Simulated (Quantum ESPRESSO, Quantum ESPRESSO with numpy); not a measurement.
# AlGaP2 ([001] superlattice of 2 + 2 monolayers, cell built by hand): band edges, effective masses and transport, part 2 of 2

Aim: where do the bands of AlGaP2 ([001] superlattice of 2 + 2 monolayers, cell built by hand) have their extrema, how heavy are electrons and holes, and what Seebeck coefficient follows?

Quantum ESPRESSO 7.5; DFT PBEsol, scalar-relativistic, plane waves, GBRV ultrasoft pseudopotentials.

So far. Step 6 (Bands along a path): The path shows an indirect gap of 1.42 eV (valence top at Γ, conduction bottom at M). The least direct gap is 1.44 eV. Step 7 (Effective masses): The refined gap is 1.423 eV, within a few meV of the value on the ground-state mesh.

The structure was built from a prototype and need not be the compound's stable phase.

### 8. Transport from the interpolated bands

Boltzmann transport with one relaxation time: doping only moves the chemical potential, and τ drops out of the Seebeck and Hall coefficients.

This step: DFT PBEsol, scalar-relativistic, plane waves, GBRV ultrasoft pseudopotentials (Quantum ESPRESSO with numpy post-processing).

Numbers from this step:

* hole density-of-states mass at 300 K: 1.54 m_e, all valleys
* electron density-of-states mass at 300 K: 0.633 m_e, all valleys; rough where light
* gap used: 1.423 eV

Rigid bands, constant relaxation time; rows that the mesh does not resolve are left out; y agrees with x. Transport, by row, the first 40 of 48 rows:

```
T (K)  doping (cm^-3, + holes)  mu - E_VBM (eV)  S x (uV/K)  S z (uV/K)  sigma/tau x (1/(Ω m s))  sigma/tau z (1/(Ω m s))  kappa_e/tau x (W/(m K s))  kappa_e/tau z (W/(m K s))  S² sigma/tau x (W/(m K² s))  S² sigma/tau z (W/(m K² s))  R_H, B along z (cm³/C)  Lorenz number (1e-8 V²/K²)  conductivity mass (m_e)  minority/majority carriers  mean S with tau ~ 1/DOS (uV/K)
  300                 -1.00e21             1.77       -32.6       -42.1                  6.07e19                  4.70e19                    4.40e14                    3.41e14                      6.46e10                      8.31e10                -0.00357                        2.42                    0.502                    8.90e-32                           -19.6
  300                 -3.00e20            1.598       -64.3       -63.6                  2.15e19                  1.46e19                    1.44e14                    1.02e14                      8.89e10                      5.88e10                 -0.0173                        2.26                    0.441                    2.30e-28                           -36.9
  300                 -1.00e20            1.514      -121.5      -116.3                  7.65e18                  5.44e18                    4.80e13                    3.39e13                      1.13e11                      7.36e10                 -0.0583                        2.09                    0.407                    1.80e-26                           -76.2
  300                 -3.00e19            1.458      -200.5      -193.5                  2.36e18                  1.73e18                    1.46e13                    1.06e13                      9.46e10                      6.49e10                  -0.205                        2.06                    0.394                    5.10e-25                          -132.4
  300                 -1.00e19            1.422      -284.3      -273.8                  7.92e17                  5.98e17                    4.87e12                    3.70e12                      6.40e10                      4.48e10                  -0.627                        2.06                    0.388                    6.30e-24                          -202.5
  300                 -3.00e18            1.387      -383.5      -370.5                  2.38e17                  1.83e17                    1.47e12                    1.14e12                      3.50e10                      2.51e10                    -2.1                        2.06                    0.385                    7.90e-23                          -294.2
  300                 -1.00e18            1.358      -476.8      -462.8                  7.94e16                  6.15e16                    4.89e11                    3.83e11                      1.80e10                      1.32e10                   -6.32                        2.06                    0.384                    7.40e-22                          -384.9
  300                 -1.00e17            1.298      -674.6        -660                  7.94e15                  6.17e15                    4.89e10                    3.85e10                       3.61e9                       2.69e9                   -63.2                        2.06                    0.383                    7.50e-20                          -581.5
  300                  1.00e17           0.1596       779.4       766.9                  5.19e15                  5.16e15                    3.08e10                    3.26e10                       3.15e9                       3.04e9                      56                        2.02                    0.544                    7.50e-20                           700.9
  300                  1.00e18           0.0999       581.2       568.8                  5.19e16                  5.16e16                    3.08e11                    3.26e11                      1.75e10                      1.67e10                     5.6                        2.02                    0.544                    7.50e-22                           502.9
  300                  3.00e18           0.0712       486.9       474.9                  1.56e17                  1.55e17                    9.22e11                    9.75e11                      3.70e10                      3.49e10                    1.86                        2.02                    0.544                    8.20e-23                           409.2
  300                  1.00e19            0.039       384.3       373.6                  5.21e17                  5.13e17                    3.07e12                    3.22e12                      7.70e10                      7.16e10                   0.557                        2.01                    0.544                    7.10e-24                           308.8
  300                  3.00e19           0.0076       292.9       285.2                  1.57e18                  1.52e18                    9.20e12                    9.45e12                      1.35e11                      1.24e11                   0.184                        1.99                    0.543                    7.00e-25                           223.8
  300                  1.00e20          -0.0328         198       196.5                  5.32e18                  5.00e18                    3.06e13                    2.96e13                      2.08e11                      1.93e11                   0.054                        1.94                    0.541                    4.40e-26                             150
  300                  3.00e20          -0.0853       117.2       117.7                  1.62e19                  1.54e19                    9.63e13                    8.68e13                      2.23e11                      2.13e11                  0.0173                        1.95                     0.53                    1.90e-27                            98.4
  300                  1.00e21          -0.2018        47.7        42.2                  5.44e19                  4.82e19                    3.69e14                    3.29e14                      1.24e11                      8.59e10                  0.0048                        2.26                    0.538                    6.40e-30                            24.3
  600                 -1.00e21            1.762       -66.7       -74.7                  6.05e19                  4.71e19                    8.70e14                    6.30e14                      2.69e11                      2.63e11                -0.00356                        2.35                    0.503                    2.50e-16                           -35.5
  600                 -3.00e20            1.582      -120.2      -125.4                  2.06e19                  1.44e19                    2.58e14                    1.95e14                      2.97e11                      2.27e11                 -0.0163                        2.13                    0.456                    2.70e-14                           -77.4
  600                 -1.00e20            1.483      -195.1      -194.7                  7.25e18                  5.10e18                    8.42e13                    6.37e13                      2.76e11                      1.94e11                 -0.0542                        1.97                    0.431                    5.50e-13                          -139.3
  600                 -3.00e19            1.404      -289.8        -287                  2.22e18                  1.58e18                    2.51e13                    1.91e13                      1.87e11                      1.30e11                  -0.188                        1.92                    0.421                    8.50e-12                          -223.4
  600                 -1.00e19            1.343      -381.5      -377.7                  7.45e17                  5.34e17                    8.38e12                    6.38e12                      1.08e11                      7.62e10                   -0.57                         1.9                    0.418                    8.40e-11                          -310.4
  600                 -3.00e18            1.278      -484.1      -479.9                  2.24e17                  1.61e17                    2.52e12                    1.92e12                      5.25e10                      3.71e10                   -1.91                         1.9                    0.416                    9.60e-10                          -411.2
  600                 -1.00e18            1.221      -578.4      -574.1                  7.47e16                  5.38e16                    8.39e11                    6.39e11                      2.50e10                      1.77e10                   -5.73                         1.9                    0.416                     8.80e-9                            -505
  600                 -1.00e17            1.102      -776.7      -772.3                  7.48e15                  5.38e15                    8.39e10                    6.40e10                       4.51e9                       3.21e9                   -57.3                         1.9                    0.416                     8.80e-7                            -703
  600                  1.00e17            0.381       861.8       855.4                  5.33e15                  4.99e15                    5.28e10                    4.63e10                       3.96e9                       3.65e9                    52.1                        1.62                     0.54                     8.80e-7                           813.1
  600                  1.00e18           0.2618       663.4         657                  5.33e16                  4.99e16                    5.27e11                    4.62e11                      2.35e10                      2.15e10                    5.21                        1.62                     0.54                     8.80e-9                           614.8
  600                  3.00e18           0.2048       568.8       562.4                  1.60e17                  1.50e17                    1.58e12                    1.39e12                      5.17e10                      4.74e10                    1.74                        1.62                     0.54                    9.70e-10                           520.4
  600                  1.00e19           0.1419       465.2       458.9                  5.33e17                  4.99e17                    5.28e12                    4.62e12                      1.15e11                      1.05e11                    0.52                        1.62                     0.54                    8.60e-11                           417.5
  600                  3.00e19           0.0831       371.1       364.9                  1.60e18                  1.50e18                    1.59e13                    1.38e13                      2.20e11                      1.99e11                   0.173                        1.62                     0.54                    9.30e-12                           325.1
  600                  1.00e20           0.0141         269       263.1                  5.35e18                  4.97e18                    5.36e13                    4.60e13                      3.87e11                      3.44e11                  0.0515                        1.63                     0.54                    7.30e-13                             228
  600                  3.00e20           -0.062       178.4       171.8                  1.61e19                  1.48e19                    1.67e14                    1.40e14                      5.12e11                      4.36e11                  0.0168                        1.68                     0.54                    5.60e-14                           144.4
  600                  1.00e21          -0.1903        89.4        79.3                  5.16e19                  4.50e19                    5.99e14                    4.83e14                      4.12e11                      2.83e11                  0.0049                        1.89                    0.571                    1.40e-15                            53.2
  900                 -1.00e21            1.746      -101.8      -100.8                  6.02e19                  4.61e19                    1.32e15                    8.45e14                      6.24e11                      4.68e11                -0.00354                        2.32                    0.508                    5.10e-11                           -52.3
  900                 -3.00e20            1.554      -166.7      -172.4                  1.98e19                  1.43e19                    3.79e14                    2.69e14                      5.50e11                      4.24e11                 -0.0152                        2.12                    0.471                     2.00e-9                            -113
  900                 -1.00e20            1.435      -247.9      -251.5                  6.87e18                  4.91e18                    1.23e14                    9.02e13                      4.23e11                      3.11e11                 -0.0498                        2.01                    0.453                     2.80e-8                            -187
  900                 -3.00e19            1.329      -346.4      -348.7                  2.10e18                  1.50e18                    3.67e13                    2.71e13                      2.51e11                      1.82e11                  -0.171                        1.96                    0.446                     3.70e-7                          -280.8
  900                 -1.00e19             1.24      -439.5      -441.3                  7.02e17                  5.02e17                    1.22e13                    9.06e12                      1.36e11                      9.78e10                  -0.519                        1.95                    0.444                     3.50e-6                          -372.1
  900                 -3.00e18            1.146      -542.6      -544.3                  2.11e17                  1.51e17                    3.68e12                    2.74e12                      6.21e10                      4.47e10                   -1.74                        1.96                    0.443                     3.90e-5                          -474.5
  900                 -1.00e18             1.06      -636.6      -638.1                  7.04e16                  5.04e16                    1.29e12                    9.67e11                      2.85e10                      2.05e10                   -5.21                        2.06                    0.442                     3.50e-4                          -568.6
  900                 -1.00e17           0.8841      -784.3      -774.1                  7.45e15                  5.37e15                    7.69e11                    6.65e11                       4.58e9                       3.22e9                   -47.2                        12.1                        -                       0.033                          -743.9
```

Mean of the diagonal. The Seebeck coefficient by p-type doping:

```
p-type doping (cm^-3)  300 K (μV/K)  600 K (μV/K)  900 K (μV/K)
               1.0e17           775           860           816
               1.0e18           577           661           702
               3.0e18           483           567           608
               1.0e19           381           463           504
               3.0e19           290           369           410
               1.0e20           198           267           307
               3.0e20           117           176           214
               1.0e21          45.9            86           118
```

The density of states has structure finer than the step of the table below, so its rows give means over 0.1 eV, whole bins alone (the curve runs from -1.5 to 2.92 eV). Peaks (eV: height): -1.32: 6.02, -0.98: 6.03.

The density of states by energy, zero at the valence-band maximum; means over each step:

```
energy (eV)  density of states (states/eV/cell)
       -1.4                                5.63
       -1.3                                5.79
       -1.2                                5.41
       -1.1                                5.53
       -1.0                                5.52
       -0.9                                4.21
       -0.8                                3.38
       -0.7                                3.00
       -0.6                                2.32
       -0.5                                2.05
       -0.4                                2.16
       -0.3                                1.65
       -0.2                                1.13
       -0.1                               0.882
        0.0                               0.155
        0.1                                   0
        0.2                                   0
        0.3                                   0
        0.4                                   0
        0.5                                   0
        0.6                                   0
        0.7                                   0
        0.8                                   0
        0.9                                   0
        1.0                                   0
        1.1                                   0
        1.2                                   0
        1.3                                   0
        1.4                              0.0132
        1.5                               0.245
        1.6                               0.488
        1.7                               0.689
        1.8                               0.882
        1.9                                1.08
        2.0                                1.52
        2.1                                1.92
        2.2                                2.57
        2.3                                3.03
        2.4                                2.91
        2.5                                3.61
        2.6                                4.22
        2.7                                4.63
        2.8                                5.53
```

Settings: bands on 14×14×6 points, 951 star functions (5 a point), sums on 90×90×33; no shift of the gap.

The thermal density-of-states mass of electrons, 0.63 mₑ, differs from 0.35 mₑ from the curvature and the valley count: further valleys within a few kT add their states.

### 9. Summary of results

| Quantity | Value |
| --- | --- |
| gap | 1.423 eV, indirect |
| valence-band maximum | Γ |
| conduction-band minimum | M |
| electron masses (mₑ) | 0.248, 0.418, 0.418 |
| hole masses along [100], from the top branch down (mₑ) | 3.78, 0.12, 0.396 |
| hole masses along [001], from the top branch down (mₑ) | 0.46, 0.46, 0.152 |
| Seebeck coefficient at 300 K, n-type 1e19 cm⁻³ (x, y, z) | -284, -284, -274 µV/K |
| Seebeck coefficient at 300 K, p-type 1e19 cm⁻³ (x, y, z) | 384, 384, 374 µV/K |

In words: AlGaP2 ([001] superlattice of 2 + 2 monolayers, cell built by hand) has an indirect gap of 1.42 eV at this level, from Γ to M, with conductivity masses of 0.34 mₑ (from the curvature) for electrons and 0.54 mₑ (thermal average) for holes. The conduction valley is anisotropic: its heaviest mass is 1.7 times its lightest. A second conduction valley lies only 0.014 eV higher, about kT at 300 K or less and within the error of the functional, so it shares the electrons and the place of the minimum is not settled. The valence top is 2-fold degenerate, so holes have several branches whose masses depend on direction. At 1e20 cm⁻³ and 300 K the power factor over τ is larger for holes, by a factor of 2.0; equal relaxation times are assumed, which favours heavy bands. Between 1e17 and 1e18 cm⁻³ the Seebeck coefficient of holes falls by 198 µV/K, the (k/e) ln 10 = 198 µV/K a decade of a non-degenerate gas. Semilocal functionals usually give gaps that are too small, and light masses that are too light along with them. Spin–orbit coupling is left out, which can shift and split bands of the heavier elements. The cell was built by hand with ideal stacking and relaxed free-standing, without a substrate.

Measured cost of this study's runs, whether or not they are used above (Quantum ESPRESSO's pw.x, PBEsol, AlGaP2, 8 atoms, cutoff 45 Ry), all on 4 MPI ranks of Arm Neoverse V2, shared host:

| run | k-mesh | dense mesh | runs | wall time |
| --- | --- | --- | --- | --- |
| SCF | 6×6×2 | – | 2 | 30 to 33 s each |
| cell relaxation | 6×6×2 | – | 1 | 4.4 min |
| states at fixed density | 14×14×6 | 14×14×6 | 1 | 2.9 min |
| bands at fixed density | – | – | 2 | 95 s to 4.3 min each |

Each time is that of one step. Some steps read the files of earlier runs, which need not all be listed here.

[Launcher and loader lines and one remark on files are left out of these logs.]

[Logs are printed without paths, hosts, clocks, repeated set-up lines and the standing remarks that a program may print on its own settings, such as how far it seeks lower states.]

[Hosts, paths, dates, database ids (printed as entryN), source tags and the programs' standing remarks are cut or masked in the printed files.]
